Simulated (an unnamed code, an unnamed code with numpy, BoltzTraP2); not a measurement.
**Cs3TeCl (invented, antiperovskite type): deformation potentials from strained cells**

Wanted: volume and shear deformation potentials of Cs3TeCl (invented, antiperovskite type), with elastic constants from the same runs. The cell was relaxed beforehand at this level; its volume lies 21.7 % under that of the starting entry.

Main program and level: unnamed code; DFT PBEsol, scalar-relativistic, plane waves, PAW.

Most raw output is cut from this account.

### 1. The starting structure

Symmetry: Pm-3m, No. 221, cubic system. The conventional cell has a = 7.161 Å, b = 7.161 Å, c = 7.161 Å, α = 90.00°, β = 90.00°, γ = 90.00°. Nearest to Te lie 6 Cs at 3.58 Å. Cs has 2 Te at 3.58 Å nearest. Farther neighbours and most contacts between anions are not listed.

### 2. Tighter thresholds

The runs that follow take small differences, which need a base closer to rest than an ordinary relaxation gives.

File input.yaml:

```yaml
crystal:
  lattice:
    - [7.1605852247, 0.0, 0.0]
    - [0.0, 7.1605852247, 0.0]
    - [0.0, 0.0, 7.1605852247]
  atoms:
    - { symbol: Cl, position: [0.0, 0.0, 0.0] }
    - { symbol: Te, position: [0.5, 0.5, 0.5] }
    - { symbol: Cs, position: [0.5, 0.5, 0.0] }
    - { symbol: Cs, position: [0.5, 0.0, 0.5] }
    - { symbol: Cs, position: [0.0, 0.5, 0.5] }
kpoints:
  mp_grid: { grid: [4, 4, 4] }
hamiltonian:
  xc: pbesol
scf:
  occupations: { method: fixed }
output:
  forces: true
  stress: true
  eigenvalues: true
relax:
  adjacent_minimum: "off"
  f_tol: 0.001
  max_steps: 60
  cell: { stress_tol: 0.01 }
```

Command:

```bash
dft run input.yaml --threads 4 --pin off --max-ram 9216MiB --backend cpu --events-out ev --progress --plain --runs-dir out
```

It took 5.6 s on 4 threads of Intel Xeon Platinum 8559C (Emerald Rapids), shared host; peak memory 0.78 GiB; 20 s of CPU time.

The steps of the relaxation:

```csv
step,energy less that of the first step (eV),largest force component (eV/Å),pressure (GPa),volume (Å³)
1,0.0000,0.0000,-0.02,367.15
2,0.0000,0.0000,-0.02,366.90
3,-0.0001,0.0000,0.00,366.04
4*,-0.0001,0.0000,0.00,366.04
```

Relaxation steps marked * repeat the geometry before them on a plane-wave basis chosen anew for their cell, so energy and pressure can jump there.

Forces are held to the 48 operations that the run works with; a distortion that breaks them can't arise in this run.

```csv
"conventional cell, symmetrised",before,after,change
a (Å),7.161,7.153,-0.1 %
b (Å),7.161,7.153,-0.1 %
c (Å),7.161,7.153,-0.1 %
volume (Å³/atom),73.43,73.21,-0.3 %
```

This step gave:

| Property | Result |
| --- | --- |
| free energy | -24725.0719 eV |
| pressure | 3.27e-4 GPa |
| energy per atom | -4945.0144 eV |
| volume per atom | 73.21 Å³ |
| VBM k | 0, 0, 0 |
| CBM k | 0, 0, 0 |
| gap on the ground-state mesh | 1.471 eV |
| direct gap on the ground-state mesh | 1.471 eV |

### 3. Curvature at the band edges

The curvature is taken from levels at small steps around each extremum, in 13 directions and at two step lengths.

File input.yaml:

```yaml
crystal:
  lattice:
    - [7.1533347139, 0.0, 0.0]
    - [0.0, 7.1533347139, 0.0]
    - [0.0, 0.0, 7.1533347139]
  atoms:
    - { symbol: Cl, position: [0.0, 0.0, 0.0] }
    - { symbol: Te, position: [0.5, 0.5, 0.5] }
    - { symbol: Cs, position: [0.5, 0.5, 0.0] }
    - { symbol: Cs, position: [0.5, 0.0, 0.5] }
    - { symbol: Cs, position: [0.0, 0.5, 0.5] }
kpoints:
  mp_grid: { grid: [4, 4, 4] }
hamiltonian:
  xc: pbesol
scf:
  occupations: { method: gaussian, width: 0.01 }
  n_extra_bands: 11
output:
  eigenvalues: true
  eigenstates:
    kpoints:
      - [0.0, 0.0, 0.0]
      - [0.009107909, 0.0, 0.0]
      - [0.0, 0.009107909, 0.0]
      - [0.0, 0.0, 0.009107909]
      - [0.006440264, 0.006440264, 0.0]
      - [0.006440264, -0.006440264, 0.0]
      - [0.006440264, 0.0, 0.006440264]
      - [0.006440264, 0.0, -0.006440264]
      [... 98 more points cut here ...]
checkpoint:
  read: start.run
  write: ck
  compress: false
  write_wavefunctions: false
  write_every: 100000
```

The job ended after 8 s (4 threads; peak memory 1.1 GiB).

Numbers from this step:

```yaml
free_energy: -24725.0720 eV
gap: 1.471 eV
least_direct_gap_at_the_extrema: 1.471 eV
```

Principal masses from central differences at 0.008 and 0.03 1/Å; none where several bands meet, where no mass tensor could be fitted or where the gap at the point is too small for a parabola. Band extrema:

```csv
band,point,k1,k2,k3,valleys in the zone,degeneracy,E - E_VBM (eV),direct gap there (eV),m1 (m_e),m2 (m_e),m3 (m_e),DOS mass of one valley (m_e),conductivity mass (m_e),non-parabolicity (1/eV)
conduction,Γ,0,0,0,1,1,1.471,1.471,0.454,0.454,0.454,0.454,0.454,-
valence,Γ,0,0,0,1,3,0,1.471,-,-,-,-,-,-
```

The refined gap is 1.471 eV, within a few meV of the value on the ground-state mesh. The valence top is threefold here, which spin–orbit coupling would split.

### 4. Strained cell: uniform, +0.5 %

Uniform scaling of the cell gives the volume potentials and the stiffness against it.

The cell differs from the one that the last finished run ended in (a 7.153 → 7.189 Å, b 7.153 → 7.189 Å, c 7.153 → 7.189 Å).

File input.yaml:

```yaml
crystal:
  lattice:
    - [7.1891013875, 0.0, 0.0]
    - [0.0, 7.1891013875, 0.0]
    - [0.0, 0.0, 7.1891013875]
  atoms:
    - { symbol: Cl, position: [0.0, 0.0, 0.0] }
    - { symbol: Te, position: [0.5, 0.5, 0.5] }
    - { symbol: Cs, position: [0.5, 0.5, 0.0] }
    - { symbol: Cs, position: [0.5, 0.0, 0.5] }
    - { symbol: Cs, position: [0.0, 0.5, 0.5] }
kpoints:
  mp_grid: { grid: [4, 4, 4] }
hamiltonian:
  xc: pbesol
scf:
  occupations: { method: gaussian, width: 0.01 }
  n_extra_bands: 9
output:
  forces: true
  stress: true
  eigenvalues: true
  eigenstates: { kpoints: [[0.0, 0.0, 0.0], [0.0, 0.0, 0.0]] }
  write_potential: true
  volumetric_format: npy
```

Run time: 2 s. Hardware: 4 threads; peak memory 0.79 GiB.

From the run's Fermi level; bands 1 to 25 are filled. Levels at the listed points:

```csv
k1,k2,k3,band 23 (eV),band 24 (eV),band 25 (eV),band 26 (eV),band 27 (eV),band 28 (eV)
0,0,0,-0.7426,-0.7426,-0.7426,0.7425,2.261,2.261
0,0,0,-0.7426,-0.7426,-0.7426,0.7425,2.261,2.261
```

The pressure is -0.10 GPa.

The run ends at a pressure of -0.10 GPa.

### 5. Strained cell: uniform, -0.5 %

The opposite sign, so that central differences cancel the even orders.

The cell differs from the one that the last finished run ended in (a 7.189 → 7.118 Å, b 7.189 → 7.118 Å, c 7.189 → 7.118 Å).

Changes to input.yaml since step 4:

```diff
@@ -2,5 +2,5 @@
   lattice:
-    - [7.1891013875, 0.0, 0.0]
-    - [0.0, 7.1891013875, 0.0]
-    - [0.0, 0.0, 7.1891013875]
+    - [7.1175680403, 0.0, 0.0]
+    - [0.0, 7.1175680403, 0.0]
+    - [0.0, 0.0, 7.1175680403]
   atoms:
```

Elapsed: 1.8 s, on 4 threads; peak memory 0.77 GiB; 6.2 s of CPU time.

From the run's Fermi level; bands 1 to 25 are filled. Levels at the listed points:

```csv
k1,k2,k3,band 23 (eV),band 24 (eV),band 25 (eV),band 26 (eV),band 27 (eV),band 28 (eV)
0,0,0,-0.7274,-0.7274,-0.7274,0.7273,2.243,2.243
0,0,0,-0.7274,-0.7274,-0.7274,0.7273,2.243,2.243
```

The pressure is 0.11 GPa.

The run ends at a pressure of 0.11 GPa.

### 6. Strained cell: along z, +0.5 %

A stretch along z lowers the symmetry: it can split degenerate edges and shift valleys on the z axis against those on x and y.

The cell differs from the one that the last finished run ended in (a 7.118 → 7.153 Å, b 7.118 → 7.153 Å, c 7.118 → 7.189 Å).

Changes to input.yaml since step 5:

```diff
@@ -2,5 +2,5 @@
   lattice:
-    - [7.1175680403, 0.0, 0.0]
-    - [0.0, 7.1175680403, 0.0]
-    - [0.0, 0.0, 7.1175680403]
+    - [7.1533347139, 0.0, 0.0]
+    - [0.0, 7.1533347139, 0.0]
+    - [0.0, 0.0, 7.1891013875]
   atoms:
```

Run time: 2.8 s. Hardware: 4 threads; peak memory 0.83 GiB; 10 s of CPU time.

From the run's Fermi level; bands 1 to 25 are filled. Levels at the listed points:

```csv
k1,k2,k3,band 23 (eV),band 24 (eV),band 25 (eV),band 26 (eV),band 27 (eV),band 28 (eV)
0,0,0,-0.7577,-0.7337,-0.7337,0.7337,2.244,2.26
0,0,0,-0.7577,-0.7337,-0.7337,0.7337,2.244,2.26
```

At this level the gap is 1.47 eV on the k-mesh of the self-consistent run, which can miss the band edges.

### 7. Strained cell: along z, -0.5 %

The cell differs from the one that the last finished run ended in (c 7.189 → 7.118 Å).

Changes to input.yaml since step 6:

```diff
@@ -4,3 +4,3 @@
     - [0.0, 7.1533347139, 0.0]
-    - [0.0, 0.0, 7.1891013875]
+    - [0.0, 0.0, 7.1175680403]
   atoms:
```

Elapsed: 2.7 s, on 4 threads; peak memory 0.83 GiB; 9.8 s of CPU time.

From the run's Fermi level; bands 1 to 25 are filled. Levels at the listed points:

```csv
k1,k2,k3,band 23 (eV),band 24 (eV),band 25 (eV),band 26 (eV),band 27 (eV),band 28 (eV)
0,0,0,-0.7493,-0.7493,-0.7242,0.7242,2.234,2.246
0,0,0,-0.7493,-0.7493,-0.7242,0.7242,2.234,2.246
```

The run ends at a pressure of 0.04 GPa.

### 8. Strained cell: shear along [111], +0.5 %

A shear along [111] gives the trigonal potential and C44.

The cell differs from the one that the last finished run ended in (c 7.118 → 7.154 Å, α 90.0 → 89.4°, β 90.0 → 89.4°, γ 90.0 → 89.4°).

Changes to input.yaml since step 7:

```diff
@@ -2,5 +2,5 @@
   lattice:
-    - [7.1533347139, 0.0, 0.0]
-    - [0.0, 7.1533347139, 0.0]
-    - [0.0, 0.0, 7.1175680403]
+    - [7.1533347139, 0.0357666736, 0.0357666736]
+    - [0.0357666736, 7.1533347139, 0.0357666736]
+    - [0.0357666736, 0.0357666736, 7.1533347139]
   atoms:
```

Run time: 2.3 s. Hardware: 4 threads; peak memory 0.79 GiB.

From the run's Fermi level; bands 1 to 25 are filled. Levels at the listed points:

```csv
k1,k2,k3,band 23 (eV),band 24 (eV),band 25 (eV),band 26 (eV),band 27 (eV),band 28 (eV)
0,0,0,-0.7369,-0.7369,-0.7341,0.7341,2.238,2.252
0,0,0,-0.7369,-0.7369,-0.7341,0.7341,2.238,2.252
```

The run ends at a pressure of 0.00 GPa.

### 9. Strained cell: shear along [111], -0.5 %

The same strain reversed: the difference of the two runs gives the linear term.

The cell differs from the one that the last finished run ended in (α 89.4 → 90.6°, β 89.4 → 90.6°, γ 89.4 → 90.6°).

Changes to input.yaml since step 8:

```diff
@@ -2,5 +2,5 @@
   lattice:
-    - [7.1533347139, 0.0357666736, 0.0357666736]
-    - [0.0357666736, 7.1533347139, 0.0357666736]
-    - [0.0357666736, 0.0357666736, 7.1533347139]
+    - [7.1533347139, -0.0357666736, -0.0357666736]
+    - [-0.0357666736, 7.1533347139, -0.0357666736]
+    - [-0.0357666736, -0.0357666736, 7.1533347139]
   atoms:
```

The job ended after 2.2 s (4 threads; peak memory 0.78 GiB; 7.7 s of CPU time).

From the run's Fermi level; bands 1 to 25 are filled. Levels at the listed points:

```csv
k1,k2,k3,band 23 (eV),band 24 (eV),band 25 (eV),band 26 (eV),band 27 (eV),band 28 (eV)
0,0,0,-0.7372,-0.7347,-0.7347,0.7346,2.247,2.247
0,0,0,-0.7372,-0.7347,-0.7347,0.7346,2.247,2.247
```

The run ends at a pressure of 0.00 GPa.

### 10. Deformation potentials

Levels of different cells share no zero. Differences between bands need none; single edges are taken against the potential at the nuclei and a deep semicore band.

This step: DFT PBEsol, scalar-relativistic, plane waves, PAW (unnamed code with numpy post-processing).

This step gave:

- bulk modulus: 7.1 GPa
- conduction volume potential: 0.177 eV, from the deepest semicore band
- valence volume potential: -0.838 eV, from the deepest semicore band
- C11: 20.4 GPa
- C12: 0.4 GPa
- C44: 1 GPa
- shear deformation potential b: -1.636 eV (Bir-Pikus, valence band at Γ)
- shear deformation potential d: 0.104 eV (Bir-Pikus, valence band at Γ)
- effective acoustic potentials: 0.18, 2.9 eV, electrons and holes, as the scattering model takes them: the volume part, with a shear part where a uniaxial potential or b and d were obtained; below cubic symmetry the r.m.s. over the strain directions that were run, each counted once
- volume deformation potential of the gap: 1.015 eV, dE_gap/dlnV
- pressure coefficient of the gap: -143.5 meV/GPa

Central differences at +-0.005; hydro per unit volume strain; trig: xy = yz = xz; mean over a degenerate set; potential at the nuclei: smooth potential under a Gaussian of 0.2 Å, mean over atoms; neither reference gives absolute potentials. Deformation, by row:

```csv
strain,band,point,kx (Å⁻¹),ky (Å⁻¹),kz (Å⁻¹),"dE/d(strain), from the electrostatic potential at the nuclei (eV)",the same from the deepest semicore band (eV),lowest branch less the mean (eV),highest branch less the mean (eV)
hydro,conduction,Γ,0,0,0,0.652,0.177,-,-
hydro,valence,Γ,0,0,0,-0.363,-0.838,0,0
zz,conduction,Γ,0,0,0,0.655,0.182,-,-
zz,valence,Γ,0,0,0,-0.362,-0.835,-3.272,1.636
trig,conduction,Γ,0,0,0,-0.007,-0.013,-,-
trig,valence,Γ,0,0,0,-0.001,-0.007,-0.18,0.36
```

One per cent more volume, by uniform scaling, moves the gap of 1.47 eV by +10 meV.

### 11. What came out

```json
{
 "bulk modulus": "7.1 GPa",
 "conduction volume potential": "0.177 eV, from the deepest semicore band",
 "valence volume potential": "-0.838 eV, from the deepest semicore band",
 "C11": "20.4 GPa",
 "C12": "0.4 GPa",
 "C44": "1 GPa",
 "shear deformation potential b": "-1.636 eV (Bir-Pikus, valence band at Γ)",
 "shear deformation potential d": "0.104 eV (Bir-Pikus, valence band at Γ)",
 "effective acoustic potentials": "0.18, 2.9 eV, electrons and holes, as the scattering model takes them: the volume part, with a shear part where a uniaxial potential or b and d were obtained; below cubic symmetry the r.m.s. over the strain directions that were run, each counted once",
 "volume deformation potential of the gap": "1.015 eV, dE_gap/dlnV",
 "pressure coefficient of the gap": "-143.5 meV/GPa"
}
```

What this shows: The gap changes by 1.01 eV per unit of uniform volume strain, and by -144 meV per GPa of hydrostatic pressure. Uniform shrinking of the cell narrows the gap. Differences between bands need no reference. Shifts of a single edge depend on the reference, and neither one used here is absolute. Spin–orbit coupling is left out, which can shift and split bands of the heavier elements. The structure was built on a prototype and is not known to exist; its stability against other structures was not tested. A zone-centre mode is imaginary: this structure is unstable and would distort.

[Launcher and loader lines and one remark on files are left out of these logs.]

[Logs are printed without paths, hosts, clocks, repeated set-up lines and the standing remarks that a program may print on its own settings, such as how far it seeks lower states.]

[Hosts, paths, dates, database ids (printed as entryN), source tags and the programs' standing remarks are cut or masked in the printed files.]
